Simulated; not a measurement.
Entries from a set of simulations; values are calculated unless marked as measured.

Hf2COS MXene bilayer (AA) in a perpendicular field. The cell holds 10 atoms: 2 S, 4 Hf, 2 C and 2 O. Its edges and angles: a = 3.296 Å, b = 3.296 Å, c = 30.584 Å, α = 90.0°, β = 90.0°, γ = 120.0°. Regions: layer 1: Hf2COS MXene, 5 atoms (1 S, 2 Hf, 1 C and 1 O); layer 2: Hf2COS MXene, 5 atoms (1 S, 2 Hf, 1 C and 1 O). Vacuum lies along c. The calculation used plane-wave DFT, LDA, built-in PAW (and 4 further levels or steps), with cutoff 420 eV, 18×18×1 k-mesh, Fermi-Dirac occupations, smearing width 0.05 eV, 2 layers, stack Hf2COS MXene bilayer (AA) in one of its runs. The gap without field is none and the work function, upper face is 4.83 eV. The step between the vacuum levels is -1.63 eV. The equivalent conductor thickness, atoms held is 14.0 Å and the largest split over 2k that stays linear in k at 0.2 V/Å is 1.10 eV Å. It took 11 runs, 16 min in all on 4 threads of Intel Xeon 6975P-C (Granite Rapids), shared host (the runs of this entry). The induced dipole equals that of a perfect conductor 13.96 Å thick, while the outer atoms lie 12.58 Å apart. The two faces differ: the vacuum level above lies 1.63 eV lower than the one below. The program's warnings: xc potential rough in thin density. There is no gap over 0.03 eV, with or without the field. The main runs have no spin polarisation; a magnetic state could lie lower and would change these results. The field series itself is without spin-orbit coupling. The MXene's terminations sit over the metal atoms of its far layer; the site over carbon or nitrogen, which some compounds prefer, was not run.

[Hosts, paths, dates, database ids (printed as entryN), source tags and the programs' standing remarks are cut or masked in the printed files.]

[Maps of the electrostatic potential energy from the program leave out the sawtooth potential of an applied field or a dipole correction, so their vacuum need not be flat; planar profiles and work functions include it.]
